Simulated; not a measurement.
# MoSSe/MoSSe (bilayer of trigonal-prismatic sheets): band gap by G0W0 on PBE, part 2 of 2

Wanted: the fundamental gap of MoSSe/MoSSe (bilayer of trigonal-prismatic sheets) with a many-body correction, and what it costs.

PBE, then G0W0 on it, plane waves, PAW. Known limits of the many-body steps: not at the basis limit; coarse mesh for a sheet; no spin-orbit coupling.

So far. Step 2 (The PBE band structure): The gap is indirect, with the least direct gap 0.74 eV higher. Step 3 (One-shot GW): The gap on the mesh goes from 0.83 eV to 1.29 eV, a correction of +0.45 eV. Between the two edge states, bare exchange in place of the xc potential would open the gap by 4.81 eV, and correlation takes back 4.36 eV.

## (3) One-shot GW (continued)

Level of this step: G0W0 on PBE, plane waves, PAW; PAW set soft_1.

Limits: finite bands, cutoff and mesh; coarse mesh for a sheet; no spin-orbit coupling. v1 is the top filled band, c1 the lowest empty one. The levels before and after the correction (eV, zero at the valence-band top of each column):

```csv
,conduction bottom,valence top
Kohn-Sham,0.83,0.00
G0W0,1.29,0.00
```

```csv
,level,occupation,energy (eV)
Kohn-Sham,Γ v2,2,-1.162
Kohn-Sham,Γ v1,2,0.000
Kohn-Sham,Γ c1-c2,0,2.023
Kohn-Sham,(0.167 0.167 0) v2,2,-1.419
Kohn-Sham,(0.167 0.167 0) v1,2,-1.317
Kohn-Sham,(0.167 0.167 0) c1,0,0.833
Kohn-Sham,(0.167 0.167 0) c2,0,1.093
G0W0,Γ v2,2,-1.203
G0W0,Γ v1,2,0.000
G0W0,Γ c1-c2,0,2.572
G0W0,(0.167 0.167 0) v2,2,-1.477
G0W0,(0.167 0.167 0) v1,2,-1.378
G0W0,(0.167 0.167 0) c1,0,1.286
G0W0,(0.167 0.167 0) c2,0,1.605
```

How the two edges are built up, in eV (the quasiparticle level is the starting level plus Σx plus Σc less Vxc):

```csv
run,edge,start,Σx,Σc,Vxc,Z,QP
G0W0,valence top,-4.49,-19.33,0.77,-18.62,0.73,-4.42
G0W0,conduction bottom,-3.65,-13.48,-3.59,-17.58,0.73,-3.14
```

## (4) Spin-orbit coupling

The many-body steps leave out spin-orbit coupling, so its effect is taken from a two-component run, with twice the bands.

This step: DFT, PBE with spin-orbit coupling, plane waves, PAW; PAW set soft_1.

input.yaml

```yaml
crystal:
  lattice:
    - [3.216814335, 0.0, 0.0]
    - [-1.6084071675, 2.7858429333, 0.0]
    - [0.0, 0.0, 41.9]
  atoms:
    - { symbol: Mo, position: [0.3333333333, 0.6666666667, 0.4295012401] }
    - { symbol: S, position: [0.6666666667, 0.3333333333, 0.4660014567] }
    - { symbol: Se, position: [0.6666666667, 0.3333333333, 0.388706206] }
    - { symbol: Mo, position: [0.6666666667, 0.3333333333, 0.5705244243] }
    - { symbol: S, position: [0.0, 0.0, 0.5339944824] }
    - { symbol: Se, position: [0.0, 0.0, 0.611293794] }
  periodic: [true, true, false]
kpoints:
  mp_grid: { grid: [9, 9, 1] }
  band_path:
    path:
      - [0.0, 0.0, 0.0]
      - [0.5, 0.0, 0.0]
      - [0.3333333333, 0.3333333333, 0.0]
      - [0.1666666667, 0.1666666667, 0.0]
    npoints: 1
hamiltonian:
  xc: pbe
  pseudopotentials: { kind: paw_fr, paw: { folder: soft_1 } }
scf:
  occupations: { method: fermi_dirac, width: 0.02 }
  n_extra_bands: 12
magnetization:
  noncollinear: true
  spin_orbit: true
output:
  eigenvalues: true
```

Started as:

```bash
$ dft run input.yaml --threads 4 --pin off --max-ram 17510MiB --backend cpu --events-out ev --progress --plain --runs-dir out
```

Numbers of over 12 decimals in the logs are rounded to 6 here.

What it wrote:

```text
[...]
non-collinear run that drives no moment, with spin-orbit: no starting moment large enough to seed its density (crystal.atoms[].spin), no starting occupations that ask for one, no magnetisation constraint and no magnetic field, so the semilocal B_xc is pinned to zero
Crystal: 6 atoms, lattice volume = 375.489 Å³
Basis set: ecut = 420 eV, 7461 PW (Γ)
Bands: 84, of which v1, the nominal top of the filled ones, is band 72 counted from 1 (71 counted from 0)
Symmetry: 6 space group operations + 6 with time reversal
[...]
k-points: 12 of 81 (time reversal used)
Projection manifold: j_resolved (fully-relativistic pseudo-atomic orbitals)
[...]
SCF iter   1: F=—  HF=-22664.097910 eV  |F-HF|=—  |Δ(HF+E_count)|=         —  Δρ=4.31e-2  dr2=1.09e1  dr2_m=0.00e0 (ungated)  ethr=3.10e-3  |M|=0.00e0 ∫|m|=0.00e0 μB  |m|>n=0.0e0 m-floor=0.0e0 τ_xc=0.0e0  β_m=0.30  ⟨swp⟩=12.2  Hψ=6644  notcnv=0
[...]
spin=Noncollinear: Resta preconditioning applied to the charge; magnetization (m_x, m_y, m_z) channels mix plain (no charge-response kernel on spin).
SCF iter   2: F=—  HF=-22662.056197 eV  |F-HF|=—  |Δ(HF+E_count)|=    2.04e0  Δρ=1.63e-2  dr2=1.52e0  dr2_m=0.00e0 (ungated)  ethr=3.10e-3  |M|=0.00e0 ∫|m|=0.00e0 μB  |m|>n=0.0e0 m-floor=0.0e0 τ_xc=0.0e0  β_m=0.32  ⟨swp⟩=4.0  Hψ=2138  notcnv=0  defer=74
[...]
SCF iter  12: F=-22661.662877 eV  HF=-22661.662877 eV  |F-HF|=3.01e-8  |Δ(HF+E_count)|=   7.17e-8  Δρ=4.15e-6  dr2=6.49e-8  dr2_m=0.00e0 (ungated)  ethr=1.39e-10  |M|=0.00e0 ∫|m|=0.00e0 μB  |m|>n=0.0e0 m-floor=0.0e0 τ_xc=0.0e0  ⟨swp⟩=16.1  Hψ=5822  notcnv=0
SCF 1 converged in 12 iterations: F = -22661.662877 eV  dr2 = 6.49e-8
[...]
SCF converged after 12 iterations
Magnetization: |M| = 0.0000 μB,  M = (+0.0000, +0.0000, +0.0000) μB
Absolute magnetization: 0.0000 μB (∫|m|)
  site 0: m = (+0.0000, +0.0000, +0.0000) μB, |m| = 0.0000 μB  (R = 0.99 Å)
  site 1: m = (+0.0000, +0.0000, +0.0000) μB, |m| = 0.0000 μB  (R = 0.99 Å)
  site 2: m = (+0.0000, +0.0000, +0.0000) μB, |m| = 0.0000 μB  (R = 1.04 Å)
  site 3: m = (+0.0000, +0.0000, +0.0000) μB, |m| = 0.0000 μB  (R = 0.99 Å)
  site 4: m = (+0.0000, +0.0000, +0.0000) μB, |m| = 0.0000 μB  (R = 0.99 Å)
  site 5: m = (+0.0000, +0.0000, +0.0000) μB, |m| = 0.0000 μB  (R = 1.04 Å)
Free energy (F): -22661.662877 eV
[...]
Internal energy: -22661.662877 eV  (E = F + TS)
E sigma→0 (E₀):  -22661.662877 eV
Fermi energy:    -4.064907 eV
[...]
--- Band table (eV; the first three rows and the last of 12) ---
  k-point 0: bands = [... 68 lower, -5.6320, -5.6320, -4.4795, -4.4795, -2.5029, -2.5029, -2.4286, -2.4286, ... 8 higher]
  k-point 1: bands = [... 68 lower, -5.6483, -5.6435, -4.8164, -4.8126, -2.7716, -2.7559, -2.6892, -2.6775, ... 8 higher]
  k-point 2: bands = [... 68 lower, -5.9136, -5.9022, -5.6179, -5.6049, -3.3958, -3.3844, -3.1634, -3.1533, ... 8 higher]
  k-point 11: bands = [... 68 lower, -5.3687, -5.2719, -5.2014, -5.1045, -3.6241, -3.6107, -3.5365, -3.5231, ... 8 higher]
```

Run time: 51 s. Hardware: 4 threads of Intel Xeon Platinum 8375C at 2.90GHz (Ice Lake), shared host; peak memory 2.6 GiB.

Numbers from this step:

```yaml
gap: 0.8221 eV
valence_top_at: Γ
conduction_bottom_at: k = (0.167, 0.167, 0.000)
least_direct_gap: 1.480 eV
cell_height: 41.90 Å
thickness_between_outer_atoms: 9.326 Å
ionisation_potential_top_face: 4.433 eV
electron_affinity_top_face: 3.611 eV
```

The gap stands −0.01 eV against PBE.

With spin-orbit coupling the PBE gap goes from 0.831 eV to 0.822 eV, a change of −0.009 eV, read at the same corners and edge points and on the mesh. Added to the G0W0 gap, 1.286 eV, it gives 1.277 eV.

## (5) Summary of results

```json
{"PBE gap": "0.83 eV, indirect", "G0W0 gap on the mesh": "1.29 eV, from k = Γ to k = (0.167, 0.167, 0.000)", "with the spin-orbit change": "1.28 eV", "GW settings": "6×6×1 mesh, 553 empty bands, screening to 75 eV, PAW set soft_1 files", "known limits": "not at the basis limit; coarse mesh for a sheet"}
```

In words: G0W0 changes the gap by +0.45 eV, from 0.83 eV to 1.29 eV on the mesh: the valence edge shifts by +0.06 eV and the conduction edge by +0.52 eV on the run's own scale; in a sheet such absolute shifts are far from their band limit. Z is 0.73 and 0.73 at the edges, as usual for well-defined quasiparticles. The GW step took 9.6 min, about 31 times the 19 s of the PBE step. The run is at finite bands, cutoff and mesh; with a second rung (259 bands and 41 eV gave 1.22 eV, 589 bands and 75 eV 1.29 eV), a line in one over the bands estimates the limit at 1.34 eV on this mesh. The mesh in the plane is coarse for a sheet; gap and any exciton binding can still move on denser ones.

[Paths, hosts, dates, memory and timing lines, banners, echoed tables and standing remarks are left out of the program output.]

[Logs are printed without paths, hosts, clocks, repeated set-up lines and the standing remarks that a program may print on its own settings, such as how far it seeks lower states.]

[Runs of the session that timed out or met a known fault of the program may be left out.]

[Cells called generated may have been cut or substituted from an entry of the Crystallography Open Database or the Materials Project.]

[Hosts, paths, dates, database ids (printed as entryN), source tags and the programs' standing remarks are cut or masked in the printed files.]
